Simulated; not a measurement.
# Charge state +1 of Mg_Ga in GaN (F-43m)

How does the lattice of GaN (F-43m) respond to Mg_Ga at charge +1, and which states lie at the filling edge? The model is a cell of 54 host atoms with 1 Ga taken out and 1 Mg put in.

Program: an electronic-structure code. Level of theory: plane-wave PAW DFT, r2SCAN; relaxation of all atoms of a supercell at fixed charge in a uniform background; PAW set soft_1. Results are calculated unless marked as measured.

### 1. The starting structure

The cell holds 54 atoms: 26 Ga, 27 N and 1 Mg. Its edges and angles: a = 9.542 Å, b = 9.542 Å, c = 9.542 Å, α = 60.0°, β = 60.0°, γ = 60.0°. It derives from GaN (space group F-43m). Nearest the centre at fractional (0.333, 0.667, 0.667): Mg35 at 0.00 Å, N30 at 1.95 Å, N18 at 1.95 Å, N34 at 1.95 Å, N36 at 1.95 Å, Ga33 at 3.18 Å, Ga17 at 3.18 Å, Ga29 at 3.18 Å. The cell carries charge +1.

Structure file:

```xyz
54
Lattice="0.0000 6.7473 6.7473 6.7473 0.0000 6.7473 6.7473 6.7473 0.0000" Properties=species:S:1:pos:R:3 pbc="T T T"
Ga    0.0000    0.0000    0.0000
N     1.1245    1.1245    1.1245
Ga    2.2491    2.2491    0.0000
N     3.3736    3.3736    1.1245
Ga    4.4982    4.4982    0.0000
N     5.6227    5.6227    1.1245
Ga    2.2491    0.0000    2.2491
N     3.3736    1.1245    3.3736
Ga    4.4982    2.2491    2.2491
N     5.6227    3.3736    3.3736
Ga    6.7473    4.4982    2.2491
N     7.8718    5.6227    3.3736
Ga    4.4982    0.0000    4.4982
N     5.6227    1.1245    5.6227
Ga    6.7473    2.2491    4.4982
N     7.8718    3.3736    5.6227
Ga    8.9964    4.4982    4.4982
N    10.1209    5.6227    5.6227
Ga    0.0000    2.2491    2.2491
N     1.1245    3.3736    3.3736
Ga    2.2491    4.4982    2.2491
N     3.3736    5.6227    3.3736
Ga    4.4982    6.7473    2.2491
N     5.6227    7.8718    3.3736
Ga    2.2491    2.2491    4.4982
N     3.3736    3.3736    5.6227
Ga    4.4982    4.4982    4.4982
N     5.6227    5.6227    5.6227
Ga    6.7473    6.7473    4.4982
N     7.8718    7.8718    5.6227
Ga    4.4982    2.2491    6.7473
N     5.6227    3.3736    7.8718
Ga    6.7473    4.4982    6.7473
N     7.8718    5.6227    7.8718
Mg    8.9964    6.7473    6.7473
N    10.1209    7.8718    7.8718
Ga    0.0000    4.4982    4.4982
N     1.1245    5.6227    5.6227
Ga    2.2491    6.7473    4.4982
N     3.3736    7.8718    5.6227
Ga    4.4982    8.9964    4.4982
N     5.6227   10.1209    5.6227
Ga    2.2491    4.4982    6.7473
N     3.3736    5.6227    7.8718
Ga    4.4982    6.7473    6.7473
N     5.6227    7.8718    7.8718
Ga    6.7473    8.9964    6.7473
N     7.8718   10.1209    7.8718
Ga    4.4982    4.4982    8.9964
N     5.6227    5.6227   10.1209
Ga    6.7473    6.7473    8.9964
N     7.8718    7.8718   10.1209
Ga    8.9964    8.9964    8.9964
N    10.1209   10.1209   10.1209
```

The host's dielectric constants go in as inputs: 6.00 for the electrons alone, 10.56 with the ions, computed on the host (DFPT, PBEsol, on the r2SCAN cell), and a cell off the functional's own equilibrium shifts the ionic part.

The cell's shortest repeat is 9.5 Å.

Spin is on, and the cell's moment is fixed at 2 μB.

### 2. Relaxing the atoms, r2SCAN

Each atom starts 0.05 Å or so off its site in a random direction: a symmetric start keeps its symmetry, and would miss off-centre moves and Jahn–Teller distortions. Forces are taken on a 2×2×2 shifted mesh. The cell holds 1 electron fewer than the neutral one, with a uniform background that keeps it neutral on the whole. The moment is locked at 2 μB to get this spin state; other moments, where tried, are runs of their own.

Contents of qp1_M2.relax/input.yaml:

```yaml
crystal:
  lattice:
    - [0.0, 2.24909694, 2.24909694]
    - [2.24909694, 0.0, 2.24909694]
    - [2.24909694, 2.24909694, 0.0]
  atoms:
    - { symbol: Ga, position: [0.0, 0.0, 0.0] }
    - { symbol: "N", position: [0.25, 0.25, 0.25] }
  supercell: [3, 3, 3]
  defects: [{ substitution: { at: 34, symbol: Mg } }]
total_charge: 1
basis:
  ecutwfc: 500
  xc_grid: 2
hamiltonian:
  xc: r2scan
  pseudopotentials: { kind: paw, paw: { folder: soft_1 } }
kpoints:
  mp_grid: { grid: [2, 2, 2], shift: [0.5, 0.5, 0.5] }
magnetization:
  spin_polarized: true
  initial_magnetization: 2
  spin_locking: { lock_magnetization: hard }
scf:
  occupations: { method: fixed }
  max_iter: 80
output:
  forces: true
  charged_corrections:
    epsilon: 6.0
    static_epsilon: 10.56
    defect_position: [0.333333, 0.666667, 0.666667]
relax:
  f_tol: 0.02
  max_steps: 60
  random_displacement: { amplitude: 0.05, seed: 9603 }
checkpoint:
  write: "../qp1_M2.relax.run"
  compress: false
  write_wavefunctions: false
  write_every: 100000
```

Run with:

```console
$ dft run input.yaml --threads 8 --pin off --max-ram 18841MiB --backend cpu --events-out ev --progress --plain --runs-dir out
```

Numbers of over 12 decimals in the logs are rounded to 6 here.

The log of the run:

```text
[... repeated set-up lines and file paths are left out, and long positions are rounded to six places ...]
Warning: This run holds its total moment fixed (magnetization.spin_locking.lock_magnetization: hard) and mixes its density by anderson or broyden (scf.mixing.algorithm, typed or taken by auto). [...]
Engine: dft, aarch64-unknown-linux-gnu
Pseudopotentials: kind: paw
Pseudopotential: Ga, paw, valence charge 13, recommended cutoff 500 eV (meta_gga), soft_1/Ga.paw
Pseudopotential: N, paw, valence charge 5, recommended cutoff 500 eV (meta_gga), soft_1/N.paw
Pseudopotential: Mg, paw, valence charge 10, recommended cutoff 500 eV (meta_gga), soft_1/Mg.paw
Functional definition: r2SCAN
  parameter k0 = 0.174
  parameter k1 = 0.065
  parameter a1 = 4.9479
  exchange = r2scan_x(k0 = k0, k1 = k1, a1 = a1)
  correlation = r2scan_c
Crystal: 54 atoms, lattice volume = 614.353 Å³
Basis set: ecut = 500 eV, 15593 PW (Γ), exchange–correlation on 144×144×144 points (8 copies of the dense FFT grid, shifted against one another)
Bands: 296, of which v1, the nominal top of the filled ones, is band 241 counted from 1 (240 counted from 0)
Symmetry: 1 space group operations
k-points: 4 of 8 (time reversal used)
Non-local potential: Ga, projectors of the file, l = 0: 2, l = 1: 2, l = 2: 3, l = 3: 1
Non-local potential: N, projectors of the file, l = 0: 2, l = 1: 2, l = 2: 1
Non-local potential: Mg, projectors of the file, l = 0: 3, l = 1: 2, l = 2: 1
PAW form: soft (Blöchl's): semilocal exchange-correlation on the pseudo side does not see the compensation charge
PAW frozen core: Ga, regenerated for the run's functional (the file was generated under x = pbe(κ = 0.804, μ = 0.219515), c = pbe(β = 0.066725))
PAW frozen core: N, regenerated for the run's functional (the file was generated under x = pbe(κ = 0.804, μ = 0.219515), c = pbe(β = 0.066725))
PAW frozen core: Mg, regenerated for the run's functional (the file was generated under x = pbe(κ = 0.804, μ = 0.219515), c = pbe(β = 0.066725))
PAW one-centre angular grid: Ga, 590 points (default); XC on 160 Gauss nodes
PAW one-centre angular grid: N, 302 points (default); XC on 160 Gauss nodes
PAW one-centre angular grid: Mg, 302 points (default); XC on 224 Gauss nodes
Initial density: superposition of atomic densities (chi_scale 0.1, normalization cell, long waves kept (reshape's long-wave potential 0.07 eV rms))
Starting moments: Σ|m| = 2 μB on 54 of 54 sites
Initial wavefunctions: pseudopotential atomic-orbital guess
Functional: x = r2scan, c = r2scan; τ floored in thin density (d = 2e-4 eV/Å³)
SCF iter   1: F=—  HF=-110919.163248 eV  |F-HF|=—  |Δ(HF+E_count)|=         —  Δρ=6.06e-2 (↑5.93e-2 ↓6.06e-2)  dr2=6.94e1  dr2_τ=1.84e0  dr2_m=9.15e-2  M=2.000 μB ∫|m|=2.037 μB  β_m=1.20  ethr=3.10e-3  ⟨swp⟩=4.0  Hψ=6271  notcnv=0  defer=391
preconditioner: auto → Resta (q_TF=auto, 2.620 Å⁻¹)  ε∞=4.4  [insulator: Δε(μ)=0.064 eV  Ē_g=17.797 eV  n_scr=168 (ndim 8)  ℏωp=32.6 eV  f_vac=0.000  ε∞_Penn≈4.4]
spin=Collinear: Resta preconditioning applied to the charge; magnetization (m = ρ↑ − ρ↓) channel mixes plain (no charge-response kernel on spin).
SCF iter   2: F=—  HF=-110907.100297 eV  |F-HF|=—  |Δ(HF+E_count)|=    1.21e1  Δρ=3.88e-2 (↑3.88e-2 ↓3.74e-2)  dr2=2.50e1  dr2_τ=1.00e-1  dr2_m=1.28e-2  M=2.000 μB ∫|m|=2.365 μB  β_m=1.20  ethr=3.10e-3  ⟨swp⟩=2.0  Hψ=4398  notcnv=0  defer=416  κ⁻¹=1.0e0(r=1)
SCF iter   3: F=—  HF=-110904.724012 eV  |F-HF|=—  |Δ(HF+E_count)|=    2.38e0  Δρ=1.81e-2 (↑1.65e-2 ↓1.81e-2)  dr2=4.24e0  dr2_τ=2.45e-2  dr2_m=2.20e-2  M=2.000 μB ∫|m|=2.518 μB  β_m=1.20  ethr=3.10e-3  ⟨swp⟩=2.0  Hψ=3869  notcnv=0  defer=417  κ⁻¹=7.6e-2(r=2)
SCF iter   4: F=—  HF=-110904.535707 eV  |F-HF|=—  |Δ(HF+E_count)|=   1.88e-1  Δρ=9.86e-3 (↑9.86e-3 ↓9.34e-3)  dr2=1.33e0  dr2_τ=1.38e-2  dr2_m=4.49e-3  M=2.000 μB ∫|m|=2.413 μB  β_m=1.20  ethr=8.81e-4  ⟨swp⟩=2.0  Hψ=2604  notcnv=0  defer=421  κ⁻¹=2.3e-2(r=3)
SCF iter   5: F=—  HF=-110904.505988 eV  |F-HF|=—  |Δ(HF+E_count)|=   2.97e-2  Δρ=4.44e-3 (↑3.50e-3 ↓4.44e-3)  dr2=3.38e-1  dr2_τ=3.10e-3  dr2_m=7.40e-3  M=2.000 μB ∫|m|=2.385 μB  β_m=1.20  ethr=2.75e-4  ⟨swp⟩=2.0  Hψ=2029  notcnv=0  defer=423  κ⁻¹=2.2e-3(r=4)
SCF iter   6: F=—  HF=-110904.521900 eV  |F-HF|=—  |Δ(HF+E_count)|=   1.59e-2  Δρ=2.77e-3 (↑2.10e-3 ↓2.77e-3)  dr2=9.17e-2  dr2_τ=2.13e-3  dr2_m=6.65e-3  M=2.000 μB ∫|m|=2.419 μB  β_m=1.20  ethr=7.01e-5  ⟨swp⟩=2.1  Hψ=3701  notcnv=0  defer=424  κ⁻¹=1.5e-3(r=5)
SCF iter   7: F=—  HF=-110904.544634 eV  |F-HF|=—  |Δ(HF+E_count)|=   2.27e-2  Δρ=1.62e-3 (↑1.62e-3 ↓1.58e-3)  dr2=2.92e-2  dr2_τ=2.17e-4  dr2_m=5.58e-4  M=2.000 μB ∫|m|=2.411 μB  β_m=1.20  ethr=1.90e-5  ⟨swp⟩=2.0  Hψ=3771  notcnv=0  defer=424  κ⁻¹=2.8e-4(r=6)
SCF iter   8: F=—  HF=-110904.555739 eV  |F-HF|=—  |Δ(HF+E_count)|=   1.11e-2  Δρ=1.10e-3 (↑9.38e-4 ↓1.10e-3)  dr2=1.09e-2  dr2_τ=6.95e-5  dr2_m=1.44e-4  M=2.000 μB ∫|m|=2.411 μB  β_m=1.20  ethr=6.07e-6  ⟨swp⟩=2.0  Hψ=3680  notcnv=0  defer=424  κ⁻¹=1.4e-4(r=7)
SCF iter   9: F=—  HF=-110904.560574 eV  |F-HF|=—  |Δ(HF+E_count)|=   4.84e-3  Δρ=2.41e-4 (↑1.86e-4 ↓2.41e-4)  dr2=8.26e-4  dr2_τ=1.32e-5  dr2_m=5.66e-5  M=2.000 μB ∫|m|=2.415 μB  β_m=1.20  ethr=2.26e-6  ⟨swp⟩=2.0  Hψ=3722  notcnv=0  defer=424  κ⁻¹=1.3e-5(r=8)
SCF iter  10: F=—  HF=-110904.560640 eV  |F-HF|=—  |Δ(HF+E_count)|=   6.62e-5  Δρ=1.09e-4 (↑9.35e-5 ↓1.09e-4)  dr2=1.68e-4  dr2_τ=3.41e-6  dr2_m=8.27e-6  M=2.000 μB ∫|m|=2.411 μB  β_m=1.20  ethr=1.71e-7  ⟨swp⟩=2.0  Hψ=4239  notcnv=0  defer=400  κ⁻¹=1.3e-5(r=8)
SCF iter  11: F=—  HF=-110904.560746 eV  |F-HF|=—  |Δ(HF+E_count)|=   1.05e-4  Δρ=7.41e-5 (↑6.93e-5 ↓7.41e-5)  dr2=5.48e-5  dr2_τ=6.12e-7  dr2_m=4.23e-7  M=2.000 μB ∫|m|=2.412 μB  β_m=1.20  ethr=3.48e-8  ⟨swp⟩=2.1  Hψ=3788  notcnv=0  defer=400  κ⁻¹=1.1e-5(r=8)
SCF iter  12: F=—  HF=-110904.560899 eV  |F-HF|=—  |Δ(HF+E_count)|=   1.53e-4  Δρ=3.99e-5 (↑3.75e-5 ↓3.99e-5)  dr2=1.31e-5  dr2_τ=2.41e-7  dr2_m=5.07e-7  M=2.000 μB ∫|m|=2.412 μB  β_m=1.20  ethr=1.14e-8  ⟨swp⟩=2.0  Hψ=3896  notcnv=0  defer=401  κ⁻¹=6.0e-6(r=8)
SCF iter  13: F=-110904.560953 eV  HF=-110904.560939 eV  |F-HF|=1.33e-5  |Δ(HF+E_count)|=   4.06e-5  Δρ=2.28e-5 (↑2.28e-5 ↓2.25e-5)  dr2=4.51e-6  dr2_τ=5.37e-8  dr2_m=2.46e-8  M=2.000 μB ∫|m|=2.411 μB  ethr=2.07e-9  ⟨swp⟩=3.0  Hψ=6256  notcnv=0
SCF 1 converged in 13 iterations: F = -110904.560953 eV  dr2 = 4.51e-6
  greatest PAW one-centre occupation: 1.000 electrons in one spin orbital (limit 2), on the Mg atom at site 34 (counted from 0), in its partial waves of l = 0
[...]
SCF iter   4: F=—  HF=-110906.087604 eV  |F-HF|=—  |Δ(HF+E_count)|=   2.12e-5  Δρ=3.79e-5 (↑3.43e-5 ↓3.79e-5)  dr2=1.80e-5  dr2_τ=4.18e-7  dr2_m=9.71e-7  M=2.000 μB ∫|m|=2.410 μB  β_m=1.20  ethr=2.66e-8  ⟨swp⟩=2.0  Hψ=3891  notcnv=0  defer=401  κ⁻¹=1.3e-2(r=3)
SCF iter   5: F=—  HF=-110906.087567 eV  |F-HF|=—  |Δ(HF+E_count)|=   3.67e-5  Δρ=2.03e-5 (↑1.76e-5 ↓2.03e-5)  dr2=6.98e-6  dr2_τ=8.17e-8  dr2_m=1.37e-7  M=2.000 μB ∫|m|=2.410 μB  β_m=1.20  ethr=3.72e-9  ⟨swp⟩=2.0  Hψ=3884  notcnv=0  defer=401  κ⁻¹=4.8e-3(r=4)
SCF iter   6: F=—  HF=-110906.087570 eV  |F-HF|=—  |Δ(HF+E_count)|=   2.83e-6  Δρ=1.10e-5 (↑9.95e-6 ↓1.10e-5)  dr2=1.96e-6  dr2_τ=1.14e-8  dr2_m=2.13e-8  M=2.000 μB ∫|m|=2.410 μB  β_m=1.20  ethr=1.45e-9  ⟨swp⟩=2.0  Hψ=3892  notcnv=0  defer=401  κ⁻¹=6.8e-4(r=5)
SCF iter   7: F=—  HF=-110906.087571 eV  |F-HF|=—  |Δ(HF+E_count)|=   4.39e-7  Δρ=6.80e-6 (↑6.80e-6 ↓6.29e-6)  dr2=7.29e-7  dr2_τ=4.33e-9  dr2_m=1.19e-8  M=2.000 μB ∫|m|=2.410 μB  β_m=1.20  ethr=4.06e-10  ⟨swp⟩=2.0  Hψ=3758  notcnv=0  defer=401  κ⁻¹=3.9e-4(r=6)
SCF iter   8: F=—  HF=-110906.087571 eV  |F-HF|=—  |Δ(HF+E_count)|=   7.16e-8  Δρ=1.82e-6 (↑1.69e-6 ↓1.82e-6)  dr2=7.01e-8  dr2_τ=9.23e-10  dr2_m=1.84e-9  M=2.000 μB ∫|m|=2.410 μB  β_m=1.20  ethr=2.07e-11  ⟨swp⟩=2.0  Hψ=7016  notcnv=0  κ⁻¹=5.6e-5(r=7)
SCF iter   9: F=—  HF=-110906.087571 eV  |F-HF|=—  |Δ(HF+E_count)|=   2.95e-8  Δρ=1.12e-6 (↑8.79e-7 ↓1.12e-6)  dr2=1.59e-8  dr2_τ=2.49e-10  dr2_m=9.52e-10  M=2.000 μB ∫|m|=2.410 μB  β_m=1.20  ethr=1.46e-11  ⟨swp⟩=3.0  Hψ=6252  notcnv=0  κ⁻¹=9.3e-6(r=8)
SCF iter  10: F=-110906.087571 eV  HF=-110906.087571 eV  |F-HF|=1.62e-8  |Δ(HF+E_count)|=   1.32e-8  Δρ=7.54e-7 (↑7.12e-7 ↓7.54e-7)  dr2=7.78e-9  dr2_τ=7.03e-11  dr2_m=8.49e-11  M=2.000 μB ∫|m|=2.410 μB  ethr=3.29e-12  ⟨swp⟩=2.1  Hψ=4329  notcnv=0
SCF 5 converged in 10 iterations: F = -110906.087571 eV  dr2 = 7.78e-9
relax step   5: F+E_penalty+E_count = -110906.08757077 eV  Δ(F+E_penalty+E_count) = -5.100e-4 eV  max|allowed force component| = 9.945e-3 eV/Å  Δτ_max = 0.0079 Å  (10 SCF iters, accepted)
NSCF: frozen V_eff on 4 k-points
the band table was solved once a step of the walk had ended and its energy, with any forces and stress, was formed, with the checks that follow a solve (9253 applications of the Hamiltonian). They found nothing against the state; [...]
iter 1 solved again at ethr=1.62e-12 eV; its pass at ethr=3.10e-3 eV (dr2=7.80e-9 eV) is discarded
SCF iter   1: F=—  HF=-110906.087571 eV  |F-HF|=—  |Δ(HF+E_count)|=         —  Δρ=7.54e-7 (↑7.12e-7 ↓7.54e-7)  dr2=7.76e-9  dr2_τ=7.02e-11  dr2_m=8.55e-11  M=2.000 μB ∫|m|=2.410 μB  β_m=1.20  ethr=1.62e-12  ⟨swp⟩=2.0  Hψ=8050  notcnv=0
SCF iter   2: F=-110906.087571 eV  HF=-110906.087571 eV  |F-HF|=9.09e-9  |Δ(HF+E_count)|=   8.69e-9  Δρ=5.75e-7 (↑5.66e-7 ↓5.75e-7)  dr2=4.63e-9  dr2_τ=3.61e-11  dr2_m=5.79e-12  M=2.000 μB ∫|m|=2.410 μB  ethr=1.61e-12  ⟨swp⟩=2.0  Hψ=4328  notcnv=0
SCF 6 converged in 2 iterations: F = -110906.087571 eV  dr2 = 4.63e-9
NSCF: frozen V_eff on 4 k-points
the band table was solved once a step of the walk had ended and its energy, with any forces and stress, was formed, with the checks that follow a solve (7130 applications of the Hamiltonian). They found nothing against the state; [...]
SCF converged after 2 iterations
Stability not checked: this state was not tested for a lower state beside it, because the mixer in use, unlike msr1, does not test its closes by its own steps (another_mixer; see scf.mixing.algorithm and scf.lower_state_search)
Magnetization: 2.0000 μB (242.0000 up, 240.0000 down)
Absolute magnetization: 2.4124 μB (∫|ρ↑−ρ↓|, with the PAW one-centre terms)
Spin contamination: 0.0062 ħ² per cell (⟨S²⟩ above its minimum at these occupations)
Per-site moments (μB) at R_I (Å): [(0.00081357, 0.803268), (0.029376, 0.802457), (0.000796074, 0.802899), [... 51 left out ...]
Free energy (F): -110906.087571 eV
Harris-Foulkes:  -110906.087571 eV  (|F-HF|=9.09e-9)
Internal energy: -110906.087571 eV  (E = F + TS)
E sigma→0 (E₀):  -110906.087571 eV
Fermi energy:    9.137974 (↑ 9.163255, ↓ 8.952005) eV
--- Per-component energies (eV) ---
  E_band       = -754.360059
  E_kinetic    = 6436.112657
  E_local      = -38630.268470  (includes V_loc(G=0)·N_el)
  E_nonlocal   = -1149.518935
  E_hartree    = 23978.439394
  E_xc         = -3086.130168
  E_vxc        = -3746.299478  (∫ρ·V_xc dr)
  E_paw        = -56105.992249  (= ΣΔE_a)
  E_vpaw       = -11826.584099  (= ΣTr[D̂ρ^β])
  E_aug_tail   = 0.000454  (compensation charges beyond the density's cutoff)
  E_vtau       = 205.319026  (kinetic-family band-sum trace: ∫τ·v_τ [+ j·A + Jᵃ·Aᵃ] dr)
  E_ewald      = -42330.926097
  E_core_change = -17.804157  (= ΣΔE_core)
  E_smearing   = -0.000000  (= −TS)
  E_closure    = -0.000000  (closes the sum)
  E_deformation_potential = 17.990634  (in the stress; not in F)
  Σ components = -110906.087571   (vs F -110906.087571, Δ=0.00e0)
--- Forces (eV/Å), atoms counted from 1 ---
  atom   1  Ga     0.00058388    -0.00083377    -0.00059405
  atom   2  N      0.00021986     0.00184835     0.00154302
  [... 14 atoms left out ...]
  atom  17  Ga    -0.00203090     0.00066877    -0.00209247
  atom  18  N      0.00266744     0.00457984     0.00381309
  [... 6 atoms left out ...]
  atom  25  Ga     0.00292615    -0.00120292    -0.00004760
  [... 3 atoms left out ...]
  atom  29  Ga    -0.00137654    -0.00120435    -0.00278559
  atom  30  N      0.00280349     0.00482329     0.00466212
  [... 2 atoms left out ...]
  atom  33  Ga    -0.00157225     0.00068937    -0.00503171
  atom  34  N      0.00171514     0.00495925     0.00404427
  atom  35  Mg    -0.00274353    -0.00984643    -0.00694015
  atom  36  N      0.00289195     0.00442338     0.00261497
  [... 10 atoms left out ...]
  atom  47  Ga     0.00149232    -0.00052346     0.00136465
  [... 7 atoms left out ...]
  max |Σ_I F_I| component: 4.69e-3 eV/Å
--- Charged-cell corrections in eV (Makov–Payne, q = +1.000 e, ε = 10.560) ---
  F (periodic)     = -110906.087571  (uncorrected; the corrections below are reported, never added to it)
  E_corr1          = +0.231646  (monopole, q²α_M/2εL)
  F Makov-Payne    = -110905.855925  (F + E_corr1; no measured alignment; for a localised charge, not one spread in a band: unchecked)
  no potential alignment in this run, which stands beside a crystal: run the host's input off dft write-host-input, and read the two finished runs by dft place-levels (neither reads a slab, a wire or a sheet, whose cell leaves a vacuum)
--- Band table (eV; the first three rows and the last of 8) ---
  k-point 0 ↑: bands = ["-66.4344", "-31.5576", "-31.5519", "-31.5518", [... 288 left out ...] "18.7690", "18.9147", "19.6573", "20.0334"]
  k-point 1 ↑: bands = ["-66.4344", "-31.5576", "-31.5519", "-31.5518", [... 288 left out ...] "18.4164", "19.0592", "19.2625", "19.5495"]
  [... further k-points left out ...]
--- Relaxed structure (5 steps of the walk, 5 accepted, 0 SCFs on fresh bases) ---
  F+E_penalty+E_count = -110906.08757077 eV   max|allowed force component| = 9.945e-3 eV/Å
  atoms:
    - { symbol: Ga, position: [-0.001043, 0.000422, 0.000221] }
    - { symbol: N, position: [0.082213, 0.083772, 0.083556] }
    [... 14 atoms left out ...]
    - { symbol: Ga, position: [-0.000797, 0.667038, 0.666802] }
    - { symbol: N, position: [0.070268, 0.754503, 0.754293] }
    [... 6 atoms left out ...]
    - { symbol: Ga, position: [0.332132, 0.333765, 0.000368] }
    [... 3 atoms left out ...]
    - { symbol: Ga, position: [0.332098, 0.334146, 0.666805] }
    - { symbol: N, position: [0.419550, 0.405220, 0.754290] }
    [... 2 atoms left out ...]
    - { symbol: Ga, position: [0.332103, 0.667044, 0.333911] }
    - { symbol: N, position: [0.419546, 0.754485, 0.405043] }
    - { symbol: Mg, position: [0.332265, 0.667129, 0.666980] }
    - { symbol: N, position: [0.419940, 0.754887, 0.754671] }
    [... 10 atoms left out ...]
    - { symbol: Ga, position: [0.665643, 0.333781, 0.666838] }
    [... 7 atoms left out ...]
```

Wall time 5.7 min (8 threads of Arm Neoverse V2, shared host); peak memory 8.6 GiB.

The steps of the relaxation:

```csv
step,energy less that of the first step (eV),largest force component (eV/Å)
1,0.0000,2.1050
2,-1.1078,1.0992
3,-1.5256,0.0560
4,-1.5261,0.0248
5,-1.5266,0.0099
```

The atoms that moved most (Å, from the sites as typed, ahead of the random displacement, the mean shift of all atoms taken out):

```csv
atom,dx,dy,dz,length
N36,0.059,0.059,0.059,0.103
N18,0.054,-0.054,-0.054,0.093
N30,-0.054,0.054,-0.054,0.093
N34,-0.053,-0.054,0.054,0.093
Ga23,0.003,-0.005,0.003,0.006
Ga31,0.002,0.003,-0.005,0.006
Ga53,-0.005,0.002,0.002,0.006
```

The largest force component ends at 0.0099 eV/Å, within the tolerance of 0.02 eV/Å. The energy fell by 1.53 eV, counted from the randomly displaced start.

Neighbours of Mg35 at the end:

```csv
atom,distance (Å)
N30,2.041
N34,2.041
N18,2.041
N36,2.050
Ga29,3.179
Ga33,3.179
Ga17,3.179
Ga47,3.181
Ga25,3.181
Ga51,3.181
Ga13,3.181
Ga21,3.181
Ga5,3.182
Ga53,3.184
Ga31,3.184
Ga23,3.184
```

### 3. Outcome

| Item | Value |
| --- | --- |
| charge | +1 |
| total moment | 2.00 μB, locked in the input |
| energy over the lowest state of this charge, uncorrected | 0.04 eV |
| energy gained in the first finished relaxation of this state as set up | 1.53 eV, from the randomly displaced start |
| largest displacement from the ideal sites | 0.10 Å |
| neighbours of Mg35 | N 2.04, N 2.04, N 2.04, N 2.05, Ga 3.18, Ga 3.18, Ga 3.18, Ga 3.18, Ga 3.18, Ga 3.18, Ga 3.18, Ga 3.18, Ga 3.18, Ga 3.18 Å |
| move of Mg35 off its site | 0.00 Å |

What this shows: At charge +1 the cell relaxes by 1.53 eV from its start (a figure that depends in part on that start) in its first finished relaxation; after the last one (r2SCAN) atoms stand up to 0.10 Å from the ideal sites. Another run of this charge, with another spin or start, lies 0.04 eV lower under r2SCAN at a 2×2×2 shifted mesh, a margin that sampling or further relaxation can turn. The energy fell by 1.527 eV from the randomly displaced start; against the sites as typed, N36 ends farthest off, by 0.10 Å, once the mean shift is taken out. The character of the states at the filling edge was not obtained, because no run with that analysis finished for this charge. Limits: r2SCAN makes the gap too small and tends to spread out bound carriers.

[Logs are printed without paths, hosts, clocks, repeated set-up lines and the standing remarks that a program may print on its own settings, such as how far it seeks lower states.]

[Hosts, paths, dates, database ids (printed as entryN), source tags and the programs' standing remarks are cut or masked in the printed files.]

[A defect's name tells the site on which it was built; relaxed atoms can leave that site.]

[For some hosts the program warned that the k-mesh of the response run may be too coarse for force constants and the static dielectric constant; such warnings are not shown here.]
